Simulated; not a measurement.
## A low-energy model for K2NiF4 (I4/mmm): bands, U and J

Aim: U, U′ and J for the Ni d shell of K2NiF4 (I4/mmm).

Main program and level: unnamed code; non-magnetic LDA, then constrained RPA, plane waves, PAW.

### Step 1. Set-up

Symmetry: I4/mmm, No. 139, tetragonal system. The conventional cell has a = 4.006 Å, b = 4.006 Å, c = 13.076 Å, α = 90.00°, β = 90.00°, γ = 90.00°. K has 9 F at 2.63 to 2.83 Å nearest. Ni has 6 F at 1.97 to 2.00 Å nearest. F has 1 Ni at 1.97 Å and 5 K at 2.63 to 2.83 Å nearest. F has 2 Ni at 2.00 Å and 4 K at 2.79 Å nearest. Farther neighbours and most contacts between anions are not listed.

As a file:

```cif
data_structure
_symmetry_space_group_name_H-M 'I4/mmm'
_symmetry_Int_Tables_number 139
_cell_length_a 4.0060
_cell_length_b 4.0060
_cell_length_c 13.0760
_cell_angle_alpha 90.000
_cell_angle_beta 90.000
_cell_angle_gamma 90.000
_cell_volume 209.84
loop_
_atom_site_label
_atom_site_type_symbol
_atom_site_symmetry_multiplicity
_atom_site_Wyckoff_symbol
_atom_site_fract_x
_atom_site_fract_y
_atom_site_fract_z
_atom_site_occupancy
K1 K 4 e 0.00000 0.00000 0.35200 1
Ni1 Ni 2 a 0.00000 0.00000 0.00000 1
F1 F 4 e 0.00000 0.00000 0.15100 1
F2 F 4 c 0.00000 0.50000 0.00000 1
```

The cell and positions come from the Crystallography Open Database and are kept as given unless a step says otherwise. The program's search for lower electronic states was switched off, so nothing shows that the state found is the lowest. The default PAW set here is soft_2. Its files were made with PBE.

### Step 2. LDA bands and orbital weights

This step: DFT, LDA, plane waves, PAW.

The input, input.yaml:

```yaml
crystal:
  lattice:
    - [6.538, -2.003, -2.003]
    - [6.538, 2.003, 2.003]
    - [-6.538, -2.003, 2.003]
  atoms:
    - { symbol: K, position: [0.352, 0.352, 0.0] }
    - { symbol: K, position: [0.648, 0.648, 0.0] }
    - { symbol: Ni, position: [0.0, 0.0, 0.0] }
    - { symbol: F, position: [0.151, 0.151, 0.0] }
    - { symbol: F, position: [0.849, 0.849, 0.0] }
    - { symbol: F, position: [0.0, 0.5, 0.5] }
    - { symbol: F, position: [0.5, 0.0, 0.5] }
kpoints:
  mp_grid: { grid: [12, 12, 12] }
  band_path:
    path:
      - [[0.0, 0.0, 0.0], [0.0, 0.0, 0.5], [0.25, 0.25, 0.25], [0.0, 0.5, 0.0], [0.0, 0.0, 0.0], [0.5, 0.5, -0.5], [0.27346454, 0.72653546, -0.27346454]]
      - [[-0.27346454, 0.27346454, 0.27346454], [0.0, 0.0, 0.0]]
      - [[0.0, 0.0, 0.5], [-0.04692908, 0.04692908, 0.5]]
      - [[0.5, 0.5, -0.04692908], [0.5, 0.5, -0.5]]
    npoints: 10
hamiltonian:
  xc: lda
scf:
  occupations: { method: gaussian, width: 0.08 }
  n_extra_bands: 19
  max_iter: 150
  lower_state_search: "off"
output:
  eigenvalues: true
  fatbands: true
  write_density: true
  write_potential: true
  elf: true
  volumetric_format: npy
```

Started as:

```bash
> dft run input.yaml --threads 3 --pin off --max-ram 92160MiB --backend cuda --events-out ev --progress --plain --runs-dir out --devices 1 --max-vram 13GiB  # rebuilt from the run's record
```

Numbers of over 12 decimals in the logs are rounded to 6 here.

Log:

```text
basis.fft_grid_basis auto: the FFT boxes are laid along the combinations [[1, -1, 0], [0, 1, 0], [1, 0, 1]] of the cell's own vectors, 5.665, 7.125 and 4.006 Å long. The dense box has 40×48×27 points. Along the cell's own vectors, as sized, it would have 48×48×48, 2.13 times as many. Of the 16 symmetry operations that the crystal satisfies within crystal.symmetry.tolerance (time reversal apart; of a slab, those that  [...]
scf.n_extra_bands = 19 over 32 filled bands (N_el = 64.0): the run solves 51 bands
GPUs: using 1 of 1 available (devices: 1).
Engine: dft, x86_64-unknown-linux-gnu
Pseudopotentials: kind: paw
Pseudopotential: K, paw, valence charge 9, recommended cutoff 420 eV (normal), K.paw
Pseudopotential: Ni, paw, valence charge 18, recommended cutoff 420 eV (normal), Ni.paw
Pseudopotential: F, paw, valence charge 7, recommended cutoff 420 eV (normal), F.paw
Functional definition: SPW92
  exchange = slater_x
  correlation = pw_c
device memory: the entry about to start is reckoned to put 3.6 GiB on a device that reports 40.4 GiB free (of which the cap on the GPU budget leaves the run 13.0 GiB)
GPU FFT provider: cuFFT
GPU libraries: cuBLAS 13.8.2, cuFFT 12.4.0, cuSOLVER 12.3.4
Crystal: 7 atoms, lattice volume = 104.922 Å³
Basis set: ecut = 420 eV, 2041 PW (Γ), FFT grids on a1−a2, a2, a1+a3
Bands: 51, of which v1, the nominal top of the filled ones, is band 32 counted from 1 (31 counted from 0)
Symmetry: 16 space group operations
Space group: I4/mmm (ITA 139), of the structure as read, at distance tolerance 4.7e-5 Å
k-points: 163 of 1728
Non-local potential: K, projectors of the file, l = 0: 3, l = 1: 2, l = 2: 2
Non-local potential: Ni, projectors of the file, l = 0: 3, l = 1: 2, l = 2: 3, l = 3: 1
Non-local potential: F, projectors of the file, l = 0: 2, l = 1: 2, l = 2: 1
PAW form: soft (Blöchl's): semilocal exchange-correlation on the pseudo side does not see the compensation charge
PAW frozen core: K, regenerated for the run's functional, and the local potential with it (the file was generated under x = pbe(κ = 0.804, μ = 0.219515), c = pbe(β = 0.066725))
PAW frozen core: Ni, regenerated for the run's functional, and the local potential with it (the file was generated under x = pbe(κ = 0.804, μ = 0.219515), c = pbe(β = 0.066725))
PAW frozen core: F, regenerated for the run's functional, and the local potential with it (the file was generated under x = pbe(κ = 0.804, μ = 0.219515), c = pbe(β = 0.066725))
PAW one-centre angular grid: K, 110 points (default); XC on 64 Gauss nodes
PAW one-centre angular grid: Ni, 590 points (default); XC on 64 Gauss nodes
PAW one-centre angular grid: F, 110 points (default); XC on 64 Gauss nodes
Initial density: superposition of atomic densities (neutral atoms: chi_scale 0, normalization atom), corrected by the library's trained network
Initial wavefunctions: pseudopotential atomic-orbital guess
GPU buffer pool allocated for 51840 grid points (all kernels)
GPU transforms: local potential and band sums: pruned to the plane-wave sphere, on 40×48×27
Functional: x = slater, c = lda
SCF iter   1: F=—  HF=-11945.815683 eV  |F-HF|=—  |Δ(HF+E_count)|=         —  Δρ=2.00e-2  dr2=2.85e-1  ethr=1.77e-3  ⟨swp⟩=5.7  Hψ=34979  notcnv=0  defer=1228
preconditioner: auto → LDOS  [metal: Δε(μ)=0.002 eV  Ē_g=17.480 eV  σ=0.080 eV  W_gap=0.01  n_scr=32 (ndim 8)  ℏωp=26.1 eV  f_vac=0.140  D(μ)=4.54/eV (n_scr^D=32)  β→1.0]
SCF iter   2: F=—  HF=-11945.853694 eV  |F-HF|=—  |Δ(HF+E_count)|=   3.80e-2  Δρ=2.60e-2  dr2=3.61e-1  ethr=4.46e-4  ⟨swp⟩=2.4  Hψ=16124  notcnv=0  defer=1884
SCF iter   3: F=—  HF=-11945.734708 eV  |F-HF|=—  |Δ(HF+E_count)|=   1.19e-1  Δρ=5.39e-3  dr2=1.67e-2  ethr=4.46e-4  ⟨swp⟩=2.0  Hψ=11439  notcnv=0  defer=1884
SCF iter   4: F=—  HF=-11945.731877 eV  |F-HF|=—  |Δ(HF+E_count)|=   2.83e-3  Δρ=3.39e-3  dr2=8.09e-3  ethr=2.61e-5  ⟨swp⟩=2.0  Hψ=8388  notcnv=0  defer=1884
SCF iter   5: F=—  HF=-11945.731041 eV  |F-HF|=—  |Δ(HF+E_count)|=   8.36e-4  Δρ=2.29e-3  dr2=3.67e-3  ethr=1.26e-5  ⟨swp⟩=1.6  Hψ=6526  notcnv=0  defer=1884
SCF iter   6: F=—  HF=-11945.730694 eV  |F-HF|=—  |Δ(HF+E_count)|=   3.47e-4  Δρ=1.77e-3  dr2=1.37e-3  ethr=5.73e-6  ⟨swp⟩=2.0  Hψ=7174  notcnv=0  defer=1881
SCF iter   7: F=—  HF=-11945.730075 eV  |F-HF|=—  |Δ(HF+E_count)|=   6.19e-4  Δρ=2.49e-4  dr2=2.84e-5  ethr=2.14e-6  ⟨swp⟩=2.0  Hψ=9979  notcnv=0  defer=1878
SCF iter   8: F=—  HF=-11945.730413 eV  |F-HF|=—  |Δ(HF+E_count)|=   3.39e-4  Δρ=8.43e-5  dr2=6.56e-6  ethr=4.44e-8  ⟨swp⟩=2.0  Hψ=10766  notcnv=0  defer=1878
SCF iter   9: F=—  HF=-11945.730413 eV  |F-HF|=—  |Δ(HF+E_count)|=   6.63e-7  Δρ=3.09e-5  dr2=7.32e-7  ethr=1.03e-8  ⟨swp⟩=2.1  Hψ=9799  notcnv=0  defer=1878
SCF iter  10: F=—  HF=-11945.730412 eV  |F-HF|=—  |Δ(HF+E_count)|=   1.02e-7  Δρ=1.45e-5  dr2=1.81e-7  ethr=1.14e-9  ⟨swp⟩=2.1  Hψ=8809  notcnv=0  defer=1878
SCF iter  11: F=-11945.730412 eV  HF=-11945.730412 eV  |F-HF|=5.87e-9  |Δ(HF+E_count)|=   4.02e-8  Δρ=3.31e-6  dr2=7.06e-9  ethr=1.56e-10  ⟨swp⟩=9.2  Hψ=34085  notcnv=0
SCF 1 converged in 11 iterations: F = -11945.730412 eV  dr2 = 7.06e-9
  greatest PAW one-centre occupation: 1.002 electrons in one spin orbital (limit 2), on the Ni atom at site 2 (counted from 0), in its partial waves of l = 1
device memory: the entry about to start is reckoned to put 2.5 GiB on a device that reports 33.0 GiB free (of which the cap on the GPU budget leaves the run 13.0 GiB)
NSCF: frozen V_eff on 94 k-points
SCF converged after 11 iterations
Free energy (F): -11945.730412 eV
Harris-Foulkes:  -11945.730412 eV  (|F-HF|=5.87e-9)
Internal energy: -11945.715879 eV  (E = F + TS)
E sigma→0 (E₀):  -11945.723146 eV
Entropy (-TS):   -0.014534 eV (-2.076 meV/atom)
Fermi energy:    5.923966 eV
--- Per-component energies (eV) ---
  E_band       = -787.084529
  E_kinetic    = 1604.913421
  E_local      = -9579.090367  (includes V_loc(G=0)·N_el)
  E_nonlocal   = 980.709474
  E_hartree    = 3951.943056
  E_xc         = -660.262491
  E_vxc        = -837.467195  (∫ρ·V_xc dr)
  E_paw        = -3801.386324  (= ΣΔE_a)
  E_vpaw       = -860.037551  (= ΣTr[D̂ρ^β])
  E_aug_tail   = 0.008627  (compensation charges beyond the density's cutoff)
  E_ewald      = -4443.953403
  E_core_change = 1.402127  (= ΣΔE_core)
  E_smearing   = -0.014534  (= −TS)
  E_closure    = -0.000000  (closes the sum)
  Σ components = -11945.730412   (vs F -11945.730412, Δ=0.00e0)
--- Band table (eV; the first three rows and the last of 163) ---
  k-point 0: bands = [... 28 lower, 4.5727, 4.8321, 4.8321, 4.9078, 5.4311, 8.3102, 11.3592, 11.8318, ... 15 higher]
  k-point 1: bands = [... 28 lower, 4.6510, 4.8541, 4.8551, 5.0461, 5.5150, 8.5484, 11.4081, 11.9004, ... 15 higher]
  k-point 2: bands = [... 28 lower, 4.8336, 4.9178, 4.9202, 5.4099, 5.7093, 9.1798, 11.5054, 12.0163, ... 15 higher]
  k-point 162: bands = [... 28 lower, 4.5729, 4.8586, 4.8586, 4.9077, 5.4406, 9.3492, 10.1334, 10.9584, ... 15 higher]
```

Elapsed: 29 s, on 1 × NVIDIA H100 80GB HBM3 (shared by 6 runs) with 3 threads of AMD EPYC 7R13 (Zen 3), shared host; peak memory 1.2 GiB.

The electronic bands at the labelled points (eV, zero at the Fermi level):

```csv
point,band 29,band 30,band 31,band 32,band 33,band 34,band 35,band 36
Γ,-1.35,-1.09,-1.09,-1.02,-0.49,2.39,5.44,5.91
halfway,-0.91,-0.91,-0.88,-0.03,0.00,4.11,5.63,6.07
X,-0.73,-0.71,-0.54,0.32,0.97,5.20,5.56,6.43
halfway,-0.72,-0.71,-0.54,0.32,0.97,5.24,5.49,6.41
P,-0.72,-0.72,-0.54,0.32,0.97,5.36,5.36,6.39
halfway,-0.90,-0.73,-0.69,0.00,0.58,5.30,5.32,6.47
N,-1.07,-0.81,-0.76,-0.74,0.49,5.03,5.17,6.47
halfway,-1.08,-1.06,-0.92,-0.79,-0.01,3.44,5.54,6.00
Γ,-1.35,-1.09,-1.09,-1.02,-0.49,2.39,5.44,5.91
halfway,-1.35,-1.08,-1.08,-1.02,-0.48,2.76,5.08,5.20
M,-1.35,-1.07,-1.07,-1.02,-0.48,3.43,4.21,5.03
halfway,-1.10,-1.06,-0.94,-0.81,-0.05,3.94,4.88,5.37
S,-1.07,-0.82,-0.76,-0.75,0.48,5.01,5.18,6.36
jump to S0,-1.07,-0.82,-0.76,-0.75,0.48,5.01,5.18,6.36
halfway,-1.08,-1.03,-0.90,-0.78,0.06,3.54,5.58,6.17
Γ,-1.35,-1.09,-1.09,-1.02,-0.49,2.39,5.44,5.91
jump to X,-0.73,-0.71,-0.54,0.32,0.97,5.20,5.56,6.43
halfway,-0.73,-0.71,-0.55,0.32,0.96,5.20,5.54,6.45
R,-0.74,-0.72,-0.56,0.31,0.92,5.23,5.49,6.51
jump to G,-0.74,-0.72,-0.56,0.31,0.92,5.23,5.49,6.51
halfway,-0.95,-0.94,-0.91,-0.18,-0.02,4.30,5.41,5.59
M,-1.35,-1.07,-1.07,-1.02,-0.48,3.43,4.21,5.03
```

Of the projections kept (Ni 3d, F 2p), the largest for each band there; the rest of the weight can lie on other orbitals:

```csv
point,band 29,band 30,band 31,band 32,band 33,band 34,band 35,band 36
Γ,Ni 3d 0.99,Ni 3d 0.91,Ni 3d 0.91,Ni 3d 0.97,Ni 3d 0.82,-,F 2p 0.01,F 2p 0.05
X,Ni 3d 0.87,Ni 3d 0.88,Ni 3d 0.88,Ni 3d 0.72,Ni 3d 0.70,-,F 2p 0.01,-
P,Ni 3d 0.88,Ni 3d 0.88,Ni 3d 0.88,Ni 3d 0.72,Ni 3d 0.70,F 2p 0.01,F 2p 0.01,-
N,Ni 3d 0.91,Ni 3d 0.89,Ni 3d 0.90,Ni 3d 0.89,Ni 3d 0.72,F 2p 0.06,F 2p 0.05,F 2p 0.12
Γ,Ni 3d 0.99,Ni 3d 0.91,Ni 3d 0.91,Ni 3d 0.97,Ni 3d 0.82,-,F 2p 0.01,F 2p 0.05
M,Ni 3d 0.99,Ni 3d 0.91,Ni 3d 0.91,Ni 3d 0.97,Ni 3d 0.82,F 2p 0.08,F 2p 0.07,-
```

ELF in the ac plane of the conventional cell at fractional y = 0.000, with atoms of K and Ni and F within 0.2 Å of it. It is the smooth field of the valence electrons, not physical close to the nuclei.

Ten even steps from '_' (0.00) to '@' (0.86), each cell a mean:
```
++==::..==%%%%%%%%##::..--==
::::......==****++::__..::::
####**--..__________..==####
**%%@@##--________..==%%@@##
%%%%##++::________..--**%%%%
::::....______________..::::
**++==::____________..--++**
@@@@@@##--________..++%%@@@@
##@@@@%%--________..++@@@@%%
@@@@##==..__..::..__::++%%@@
==--....--**%%%%##++::..::--
______--##@@%%##%%@@**::____
______--##%%%%%%@@%%++..____
**++--..::==****++--....==**
@@@@@@++..__________--##@@@@
##@@@@%%==________..**@@@@%%
@@@@%%**::__________==##@@@@
----::..______________..::--
====--::..__________..::====
%%%%%%**--________..==##%%%%
**%%%%**::________..==##%%##
****==::____..::..__..--++**
::::....::++##%%##==......::
**==::..++%%%%##%%##--..--++
```
Columns run along a (4.0 Å), rows up along c (13.1 Å), edges of the conventional cell, whose origin can differ from the input's. Atoms in or near the plane, at fractional coordinates: K at (0.00, 0.35), K at (0.00, 0.65), Ni at (0.00, 0.00), F at (0.00, 0.15), F at (0.00, 0.85), F at (0.50, 0.50), F at (0.50, 0.00).

Electrostatic potential energy in the ac plane of the conventional cell at fractional y = 0.000, with atoms of K and Ni and F within 0.2 Å of it. With pseudopotentials it is smooth inside the atoms' cores, unlike the true potential.

Ten even steps from '_' (-44 eV) to '@' (10 eV), each cell a mean:
```
____==%%%%**::::--##@@**::__
**##%%@@@@@@@@@@@@@@@@@@%%**
==++%%@@@@@@@@@@@@@@@@@@##==
__::**@@@@@@@@@@@@@@@@@@==..
==**@@@@@@@@@@@@@@@@@@@@%%++
@@@@@@@@@@@@@@@@@@@@@@@@@@@@
####%%@@@@@@@@@@@@@@@@@@%%##
..::++%%@@@@@@@@@@@@%%##==..
____--##@@@@@@@@@@@@%%++::__
--==**%%@@@@@@@@@@@@@@%%**==
%%@@@@@@@@@@%%##%%@@@@@@@@%%
@@@@@@@@@@==....::**@@@@@@@@
@@@@@@@@@@**--::==##@@@@@@@@
##%%%%@@@@@@@@@@@@@@@@@@%%%%
..--++%%@@@@@@@@@@@@@@##==::
____--##@@@@@@@@@@@@%%++::__
--==**%%@@@@@@@@@@@@@@##++--
%%%%@@@@@@@@@@@@@@@@@@@@@@%%
@@@@@@@@@@@@@@@@@@@@@@@@@@@@
::==%%@@@@@@@@@@@@@@@@@@**--
__::**@@@@@@@@@@@@@@@@@@==..
**##@@@@@@@@@@@@@@@@@@@@%%##
--++##@@@@@@%%##%%@@@@%%**==
____::##%%==..__::**%%++..__
```
Columns run along a (4.0 Å; values clipped at the 3rd and 97th percentile), rows up along c (13.1 Å), edges of the conventional cell, whose origin can differ from the input's. Atoms in or near the plane, at fractional coordinates: K at (0.00, 0.35), K at (0.00, 0.65), Ni at (0.00, 0.00), F at (0.00, 0.15), F at (0.00, 0.85), F at (0.50, 0.50), F at (0.50, 0.00).

[end of part 1 of 2]

[Paths, hosts, dates, memory and timing lines, banners, echoed tables and standing remarks are left out of the program output.]

[Logs are printed without paths, hosts, clocks, repeated set-up lines and the standing remarks that a program may print on its own settings, such as how far it seeks lower states.]

[Runs of the session that timed out or met a known fault of the program may be left out.]

[Hosts, paths, dates, database ids (printed as entryN), source tags and the programs' standing remarks are cut or masked in the printed files.]
